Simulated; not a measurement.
**Relaxing random alloy of the hcp Ru-Mo line, x = 0.1875 (64 atoms)**

How does random alloy of the hcp Ru-Mo line, x = 0.1875 (64 atoms) relax, and what do bonds, charges and levels look like afterwards?

Program: an electronic-structure code. Level of theory: Kohn-Sham DFT, PBE, PAW (set soft_2), plane waves. Results are calculated unless marked as measured.

This is a report of a sequence of runs, with most program output left out.

## Step 1: The starting structure

The cell holds 64 atoms: 52 Ru and 12 Mo. Cell: a = 10.916 Å, b = 10.916 Å, c = 8.680 Å, α = 90.0°, β = 90.0°, γ = 120.0°. It derives from Ru (hcp Ru-Mo) and Mo, repeated 4×4×2. Hcp Ru-Mo: 64 atoms, 12 of 64 Ru sites given to Mo at random, cell and internal coordinates interpolated linearly between the end members (Vegard's rule); not relaxed, displaced by a Gaussian of 0.02 Å. Lattice constants are starting values near those of PBE.

Before any run, some limits are plain. The host structure and its lattice constant were typed by rule, without a check against the phase diagram.

## Step 2: Single point at the start

A single point comes first, to see the forces before anything moves.

Contents of input.yaml:

```yaml
crystal:
  lattice:
    - [10.9164, 0.0, 0.0]
    - [-5.4582, 9.45388, 0.0]
    - [0.0, 0.0, 8.68032]
  atoms:
    - { symbol: Ru, position: [0.00233, 0.99871, 0.99878] }
    - { symbol: Mo, position: [0.08228, 0.1685, 0.2447] }
    - { symbol: Mo, position: [0.00239, 0.99839, 0.50074] }
    - { symbol: Ru, position: [0.08442, 0.16976, 0.74525] }
    - { symbol: Ru, position: [0.999, 0.24919, 0.00261] }
    - { symbol: Mo, position: [0.08114, 0.4163, 0.24798] }
    - { symbol: Ru, position: [0.00069, 0.25123, 0.49746] }
    - { symbol: Ru, position: [0.08638, 0.41857, 0.75116] }
[... 52 atom lines left out ...]
    - { symbol: Ru, position: [0.748, 0.75066, 0.00116] }
    - { symbol: Ru, position: [0.83559, 0.91643, 0.24858] }
    - { symbol: Ru, position: [0.75129, 0.75051, 0.50065] }
    - { symbol: Ru, position: [0.83443, 0.91912, 0.75085] }
kpoints:
  mp_grid: { grid: [2, 2, 2] }
hamiltonian:
  xc: pbe
scf:
  occupations: { method: fermi_dirac, width: 0.1 }
output:
  forces: true
```

Command:

```bash
dft run input.yaml --threads 6 --pin off --max-ram 102400MiB --backend cuda --events-out ev --progress --plain --runs-dir out
```

It took 3.4 s on 1 × NVIDIA H100 80GB HBM3 with 6 threads of AMD EPYC 7R13 (Zen 3), shared host; peak memory 1.3 GiB.

That memory is the host's; the program planned up to 14.7 GiB on the GPU.

The run gave:

* free energy: -365164.0750 eV
* free energy per atom: -5705.6887 eV/atom
* SCF cycles: 8
* r.m.s. force component: 0.3456 eV/Å
* longest force: 1.305 eV/Å
* Fermi energy: 22.77 eV

The r.m.s. force component of 0.35 eV/Å sets the starting point.

Length of the force by element:

```csv
element,coordination,atoms,mean length of the force (eV/Å),spread,least,most
Mo,all,12,0.870,0.205,0.576,1.31
Ru,all,52,0.455,0.222,0.078,1.05
```

## Step 3: Cell and atoms relaxed

The cell is relaxed with the atoms, since the starting lattice needn't suit this functional.

input.yaml, as its differences from that of step 2:

```diff
@@ -15 +15,5 @@
   forces: true
+relax:
+  f_tol: 0.04
+  max_steps: 150
+  cell: {}
```

Wall time 12 s (1 × NVIDIA H100 80GB HBM3 with 6 threads); peak memory 1.4 GiB.

That memory is the host's; the program planned up to 14.8 GiB on the GPU.

The program notes that the band table was not solved further than the SCF left it.

Step by step:

```csv
step,energy less that of the first step (eV),largest force component (eV/Å),pressure (GPa),volume (Å³)
1,0.0000,1.0410,3.59,895.83
2,-0.5719,0.4553,-4.24,920.32
3,-0.9598,0.1456,-0.63,907.91
4,-0.9819,0.0830,0.11,905.74
5,-0.9871,0.0145,0.01,905.95
6*,-0.9905,0.0145,0.01,905.95
```

Relaxation steps marked * repeat the geometry before them on a plane-wave basis chosen anew for their cell, so energy and pressure can jump there.

```csv
cell as run,before,after,change
a (Å),10.916,10.996,+0.7 %
b (Å),10.916,10.987,+0.6 %
c (Å),8.680,8.658,-0.3 %
β (°),90.00,90.05,+0.1 %
γ (°),120.00,119.99,-0.0 %
volume (Å³/atom),14.00,14.16,+1.1 %
```

The atoms that moved most (Å, as changes of fractional coordinates times the final cell):

```csv
atom,dx,dy,dz,length
Mo13,0.037,0.012,-0.075,0.084
Ru42,-0.059,0.051,-0.028,0.083
Mo58,-0.041,-0.071,-0.011,0.083
Mo11,-0.047,-0.039,0.054,0.081
Mo3,-0.069,0.026,0.032,0.080
Ru26,0.065,0.015,-0.028,0.073
Mo27,0.044,-0.053,0.013,0.070
Mo24,0.041,-0.007,0.054,0.068
```

The relaxation changed the energy by -15.5 meV/atom, and atoms moved by 0.047 Å r.m.s., 0.084 Å at most.

## Step 4: Structure statistics after relaxation

Bonds before and after, by the cutoffs listed below:

```csv
pair,bonds before,bonds after,mean before (Å),mean after (Å),spread before (Å),spread after (Å)
Ru-Ru,255,255,2.705,2.711,0.034,0.037
Ru-Mo,114,114,2.705,2.719,0.036,0.047
Mo-Mo,15,15,2.712,2.779,0.045,0.047
```

Density 11.7 g/cm³, 14.16 Å³ an atom.

Pair distribution functions g(r), in bins of 0.2 Å:

```csv
r (Å),total,Ru-Ru,Ru-Mo,Mo-Mo
2.60,3.90,4.32,3.35,0.70
2.80,5.27,4.93,5.57,9.04
3.00,0.00,0.00,0.00,0.00
3.20,0.00,0.00,0.00,0.00
3.40,0.00,0.00,0.00,0.00
3.60,0.00,0.00,0.00,0.00
3.80,2.20,2.28,2.00,2.39
4.00,0.09,0.02,0.26,0.00
4.20,0.11,0.04,0.22,0.28
4.40,0.50,0.56,0.40,0.26
4.60,0.71,0.58,0.95,1.15
4.80,3.80,3.97,3.43,3.97
5.00,0.35,0.20,0.63,0.78
5.20,2.22,2.36,2.00,1.50
5.40,0.61,0.59,0.68,0.34
5.60,0.51,0.50,0.55,0.33
5.80,0.00,0.00,0.00,0.00
6.00,0.52,0.48,0.65,0.27
6.20,1.28,1.27,1.39,0.53
6.40,1.60,1.62,1.60,1.33
6.60,0.91,0.94,0.84,1.14
6.80,0.62,0.57,0.77,0.44
7.00,1.39,1.33,1.60,0.41
7.20,3.04,3.13,2.82,3.06
7.40,0.18,0.09,0.34,0.37
7.60,0.11,0.04,0.23,0.51
7.80,1.02,1.11,0.84,0.92
```

Neighbours by pair of elements; one cutoff, the widest of the pairs' first minima of g(r), serves all pairs of this metal:

```csv
pair A-B,cutoff (Å),bonds,mean length (Å),spread (Å),shortest (Å),B about A,A about B
Ru-Ru,3.18,255,2.71,0.037,2.66,9.81,9.81
Ru-Mo,3.18,114,2.72,0.047,2.62,2.19,9.5
Mo-Mo,3.18,15,2.78,0.047,2.69,2.5,2.5
```

How many atoms have how many bonded neighbours:

```csv
element,mean,12
Mo,12,12
Ru,12,52
```

First main peaks of g(r), for some of the pairs, lie near 2.71 Å (Ru-Ru), 2.72 Å (Ru-Mo) and 2.78 Å (Mo-Mo). With the cutoffs above, all Mo atoms have 12 and all Ru atoms have 12 bonded neighbours.

## Step 5: Single point at the relaxed geometry

One more single point at the end of the walk gives the fuller output and checks the residual forces.

Contents of input.yaml:

```yaml
crystal:
  lattice:
    - [10.99606, 0.00384, -0.0049]
    - [-5.49471, 9.51445, -0.0005]
    - [-0.0039, -0.00271, 8.65758]
  atoms:
    - { symbol: Ru, position: [0.99781, 0.00021, 0.99943] }
    - { symbol: Mo, position: [0.08561, 0.16704, 0.2463] }
    - { symbol: Mo, position: [0.99745, 0.00108, 0.50438] }
    - { symbol: Ru, position: [0.08408, 0.16803, 0.75268] }
    [... 54 atom lines left out ...]
    - { symbol: Ru, position: [0.74809, 0.49759, 0.50009] }
    - { symbol: Ru, position: [0.83155, 0.66422, 0.75024] }
    - { symbol: Ru, position: [0.74993, 0.75146, 0.0019] }
    - { symbol: Ru, position: [0.83147, 0.91884, 0.24924] }
    - { symbol: Ru, position: [0.74884, 0.74912, 0.49757] }
    - { symbol: Ru, position: [0.83252, 0.91754, 0.75047] }
kpoints:
  mp_grid: { grid: [2, 2, 2] }
hamiltonian:
  xc: pbe
scf:
  occupations: { method: fermi_dirac, width: 0.1 }
output:
  forces: true
  stress: true
  populations: true
  dos:
    method: { smearing: { sigma: 0.08 } }
    de: 0.05
    projected: { site_lists: { Mo: [Mo], Ru: [Ru] } }
  eigenvalues: true
  write_density: true
  write_potential: true
  volumetric_format: npy
```

Elapsed: 5.5 s, on 1 × NVIDIA H100 80GB HBM3 with 6 threads; peak memory 2.4 GiB; 12 s of CPU time.

That memory is the host's; the program planned up to 16.6 GiB on the GPU.

Numbers from this run:

```
free energy                             : -365165.0655 eV
free energy per atom                    : -5705.7041 eV/atom
SCF cycles                              : 8
pressure                                : 0.008788 GPa
r.m.s. force component                  : 0.00462 eV/Å
longest force                           : 0.0172 eV/Å
Fermi energy                            : 22.47 eV
levels partly filled by over 2 per cent : 193
spilling of the projection              : 0.005453
```

Löwdin charges by element (they lack the spilled electrons, 0.085 e an atom on average):

```csv
element,coordination,atoms,mean charge (e),spread,least,most
Mo,all,12,0.101,0.0081,0.0844,0.114
Ru,all,52,0.0817,0.0053,0.0697,0.0968
```

States in the cell by windows of 1 eV, zero at the Fermi level; the larger projections on atomic orbitals stand beside the total:

```csv
from (eV),to (eV),total,Ru d,Mo d,Ru s
-18,-8,0.0,0.0,0.0,0.0
-8,-7,1.7,0.0,0.0,1.4
-7,-6,5.1,0.2,0.0,4.0
-6,-5,62.5,43.1,5.6,11.5
-5,-4,79.2,59.6,9.8,7.0
-4,-3,87.9,69.7,11.4,4.2
-3,-2,88.6,73.7,9.1,3.4
-2,-1,97.2,77.3,13.3,3.6
-1,0,67.1,49.0,12.4,2.8
0,1,57.1,44.4,8.8,2.0
1,2,75.9,58.3,12.9,2.8
```

The stored curve holds about 489 of the 1000 electrons; the rest, give or take the few that broadening carries across the Fermi level, lie in deeper levels below its range.

The levels nearest the highest filled one (over half full), pooled over k-points and spins:

```csv
level less the highest filled one (eV),occupation
-0.0121,1.07
-0.0105,1.07
-0.0075,1.05
-0.0074,1.05
-9.0e-4,1.02
0,1.01
0.0027,1
0.0057,0.985
0.0082,0.972
0.0167,0.93
0.0183,0.922
0.0213,0.907
```

Valence density in the ab plane at fractional z = 0.000, with atoms of Ru and Mo within 0.2 Å of it. It is the smooth field of the valence electrons, not physical close to the nuclei.

Ten even steps from '_' (0.28 × 1e0 e/Å³) to '@' (9.73 × 1e0 e/Å³), each cell a mean:
```
##--______..**%%**::______::##%%**..______--%%%%==..____..++%%
..________..::::..________..--::..________::--::________..::--
______________________________________________________________
__________________..______________..____________..____________
====::________--++++::______..==**==..______::++**--________::
**++::______==%%@@**::____..++@@@@++______::##@@%%--______::++
++--______..**%%##::______::##%%**..______--%%%%==..______--**
..________..::::..________..::::__________::--..__________..::
______________________________________________________________
__________________..______________..__________________________
++++::________--++++::______..==**==..______..==++--________::
@@##::______==%%@@**..____..++@@@@++..____..##@@%%--______--%%
##--______..**%%##::______::##%%**..______--%%%%++..____..++%%
..________..::::..________..--::..________::--::________..::--
______________________________________________________________
__________________________________..____________..____________
++++::________::++==::______..==++==..______..==++--________::
@@##::______==%%@@**..____..++@@@@++______..##@@%%==______--%%
##--______..**%%##::______::##%%++..______--%%%%++..____..++%%
..________..----..________..--::..________::--::________..::--
______________________________________________________________
__..______________..______________..____________..____________
++++::________--**++::______..==++==..______..==++--________::
@@##::______==%%@@**..____..++@@@@++..____..##@@%%==______--%%
```
Columns run along a (11.0 Å), rows up along b (11.0 Å). Atoms in or near the plane, at fractional coordinates: Ru at (0.00, 0.00), Ru at (0.00, 0.25), Ru at (0.00, 0.50), Mo at (0.00, 0.75), Ru at (0.25, 0.00), Ru at (0.25, 0.25), Ru at (0.25, 0.50), Ru at (0.25, 0.75), Ru at (0.50, 0.00), Ru at (0.50, 0.25), Ru at (0.50, 0.50), Ru at (0.50, 0.75), Ru at (0.75, 0.00), Ru at (0.75, 0.25) and more.

Electrostatic potential energy in the ab plane at fractional z = 0.000, with atoms of Ru and Mo within 0.2 Å of it. With pseudopotentials it is smooth inside the atoms' cores, unlike the true potential.

Values in eV, 13 rows by 16 columns, each cell a mean:
```
-26  18   9 -44 -28  17   9 -47 -30  17   8 -48 -29  17   6 -49
 15  16  19  17  17  18  20  16  16  18  19  16  16  18  19  16
-41  -9  19  -9 -52  -9  20 -12 -53  -7  20 -13 -53  -7  19  -8
-39   9  10 -56 -53  10   9 -58 -51  11   8 -58 -49  11   8 -42
 15  21  17   7  16  21  17   8  17  21  17   8  17  21  16   7
-28   1  21   5 -30  -3  21   5 -31  -3  21   6 -27   0  21   4
-65   5  12 -57 -68   3  13 -56 -69   3  11 -58 -68   3   9 -60
  8  22  14  -8   8  22  14  -8   8  21  12 -12   7  21  11 -11
 -6   8  22  16  -6   6  21  15  -8   6  21  15  -7   5  21  15
-73  -2  15 -45 -75  -5  15 -49 -74  -3  15 -47 -75  -5  14 -49
 -8  21  10 -30 -10  20  10 -29  -7  21  11 -28  -9  20   8 -31
  8  14  21  18   7  12  21  19   8  13  21  19   8  13  21  18
-68  -6  18 -30 -70 -10  18 -30 -69  -9  18 -30 -68  -8  17 -32
```
Columns run along a (11.0 Å; values clipped at the 3rd and 97th percentile), rows up along b (11.0 Å). Atoms in or near the plane, at fractional coordinates: Ru at (0.00, 0.00), Ru at (0.00, 0.25), Ru at (0.00, 0.50), Mo at (0.00, 0.75), Ru at (0.25, 0.00), Ru at (0.25, 0.25), Ru at (0.25, 0.50), Ru at (0.25, 0.75), Ru at (0.50, 0.00), Ru at (0.50, 0.25), Ru at (0.50, 0.50), Ru at (0.50, 0.75), Ru at (0.75, 0.00), Ru at (0.75, 0.25) and more.

Mean Löwdin charges: Mo +0.10, Ru +0.08 e (they miss 0.55 % of the electrons, so they add up to more than the cell's charge). Among metals such projection charges depend strongly on the orbitals used and are no measure of ionicity. Within 0.4 eV of the Fermi level the largest share is Ru d (73 % of the projected weight).

A closer look about Ru21, picked at random: 13 atoms, nearest first, numbered in the order of the input, with positions taken from that point.

```csv
atom,x,y,z,distance (Å),bonds,Löwdin charge (e)
Ru21,0.00,0.00,0.00,0.00,12,0.08
Mo2,-1.37,-0.78,2.12,2.64,12,0.11
Mo24,0.00,1.56,-2.13,2.65,12,0.10
Ru22,0.01,1.60,2.14,2.67,12,0.07
Ru18,1.39,-0.78,2.15,2.68,12,0.08
Ru4,-1.39,-0.77,-2.15,2.68,12,0.08
Ru20,1.38,-0.79,-2.18,2.70,12,0.08
Ru17,1.37,-2.34,-0.01,2.71,12,0.08
Ru37,2.72,0.02,-0.02,2.72,12,0.09
Ru1,-1.42,-2.37,-0.02,2.76,12,0.09
Ru25,-1.38,2.40,0.00,2.77,12,0.08
Ru41,1.37,2.41,-0.02,2.77,12,0.08
Ru5,-2.79,0.00,-0.01,2.79,12,0.08
```

The column of bonds counts only the pairs Ru-Ru within 3.18 Å, Ru-Mo within 3.18 Å, Mo-Mo within 3.18 Å; other neighbours, such as metal atoms beside each other in a compound, aren't counted, and periodic images can show an atom twice.

## Step 6: K-mesh 3×3×3

A denser mesh tests the sampling of the Brillouin zone.

input.yaml, as its differences from that of step 5:

```diff
@@ -8,3 +8,3 @@
 kpoints:
-  mp_grid: { grid: [2, 2, 2] }
+  mp_grid: { grid: [3, 3, 3] }
 hamiltonian:
@@ -22,4 +22 @@
   eigenvalues: true
-  write_density: true
-  write_potential: true
-  volumetric_format: npy
```

It took 10 s on 1 × NVIDIA H100 80GB HBM3 with 6 threads; peak memory 2.4 GiB.

That memory is the host's; the program planned up to 25.6 GiB on the GPU.

Geometry and reference: those of the single point at the relaxed geometry.

Forces differ from those of the single point at the relaxed geometry by 41 meV/Å r.m.s.; the energy by -2.0 meV/atom. It took 10 s and 8 cycles; the reference's time can't be set against it, since the two runs asked for unlike analyses.

## Step 7: Functional r2SCAN (500 eV)

The meta-GGA r2SCAN uses the kinetic energy density as well as the density and its gradient. Besides, the cutoff goes from 420 to 500 eV.

This step: Kohn-Sham DFT, r2SCAN, PAW (set soft_2), plane waves.

input.yaml, as its differences from that of step 6:

```diff
@@ -8,5 +8,5 @@
 kpoints:
-  mp_grid: { grid: [3, 3, 3] }
+  mp_grid: { grid: [2, 2, 2] }
 hamiltonian:
-  xc: pbe
+  xc: r2scan
 scf:
```

The job ended after 10 s (1 × NVIDIA H100 80GB HBM3 with 6 threads; peak memory 2.8 GiB; 18 s of CPU time).

That memory is the host's; the program planned up to 17.6 GiB on the GPU.

Geometry and reference: those of the single point at the relaxed geometry.

Forces differ from those of the single point at the relaxed geometry by 37 meV/Å r.m.s.; the pressure by -5.8 GPa. It took 10 s and 14 cycles; the reference's time can't be set against it, since the two runs asked for unlike analyses.

## Step 8: Functional PBEsol

PBEsol restores the gradient expansion of exchange for slowly varying densities and usually gives shorter bonds in solids than PBE.

This step: Kohn-Sham DFT, PBEsol, PAW (set soft_2), plane waves.

input.yaml, as its differences from that of step 7:

```diff
@@ -10,3 +10,3 @@
 hamiltonian:
-  xc: r2scan
+  xc: pbesol
 scf:
```

The job ended after 4.9 s (1 × NVIDIA H100 80GB HBM3 with 6 threads; peak memory 2.4 GiB; 11 s of CPU time).

That memory is the host's; the program planned up to 16.6 GiB on the GPU.

Geometry and reference: those of the single point at the relaxed geometry.

Forces differ from those of the single point at the relaxed geometry by 21 meV/Å r.m.s.; the pressure by -9.9 GPa.

## Step 9: What each setting buys

Differences are against the single point at the relaxed geometry (Kohn-Sham DFT, PBE, PAW (set soft_2), plane waves), whose r.m.s. force component is 0.00462 eV/Å. Energies are set beside the reference only for runs with its functional, potentials and electron count. Times are for 1 × NVIDIA H100 80GB HBM3 with 6 threads of AMD EPYC 7R13 (Zen 3), shared host. The reference's time includes grids, which some other runs skip.

```csv
run,"Δ force, r.m.s. (meV/Å)",Δ energy (meV/atom),Δ pressure (GPa),cycles,time,host memory (GiB),planned on the GPU (GiB)
reference,-,-,-,8,5.5 s,2.4,17
k-mesh 3×3×3,41.4,-1.95,0.011,8,10 s,2.4,26
functional r2SCAN (500 eV),37.5,-,-5.76,14,10 s,2.8,18
functional PBEsol,21.5,-,-9.91,8,4.9 s,2.4,17
```

## Step 10: Outcome

* energy change in the relaxation: -15.48 meV/atom
* r.m.s. displacement: 0.047 Å
* largest displacement: 0.084 Å
* free energy per atom: -5705.7041 eV/atom
* density: 11.74 g/cm³
* pressure: 0.008788 GPa
* r.m.s. force component: 0.00462 eV/Å
* wall time of the 6 DFT runs: 46 s

**Reading.** Relaxation lowers the energy by 15.5 meV/atom and moves atoms by 0.047 Å r.m.s.; the r.m.s. force component goes from 0.35 to 0.0046 eV/Å. Displacements are taken in the final cell, so they leave out its strain. By the final cutoffs no bond was broken or made. The cell grew by 1.1 % in volume. From the first step to the last the energy fell by 0.990 eV, across changes of basis, and the largest move was 0.08 Å (Mo13, with 2 other atoms within 2 % of it). The Mo-Mo bonds change most in mean length: from 2.712 Å (spread 0.045) to 2.779 Å (spread 0.047). With the cutoffs above, all Mo atoms have 12 and all Ru atoms have 12 bonded neighbours. 193 levels are partly filled, by over 2 % (on the run's k-points), as in a metal.

Among the changes of functional, dispersion, potentials or spin set against this reference, functional r2SCAN (500 eV) moves the forces most, by 37 meV/Å r.m.s.

[Logs are printed without paths, hosts, clocks, repeated set-up lines and the standing remarks that a program may print on its own settings, such as how far it seeks lower states.]

[Hosts, paths, dates, database ids (printed as entryN), source tags and the programs' standing remarks are cut or masked in the printed files.]
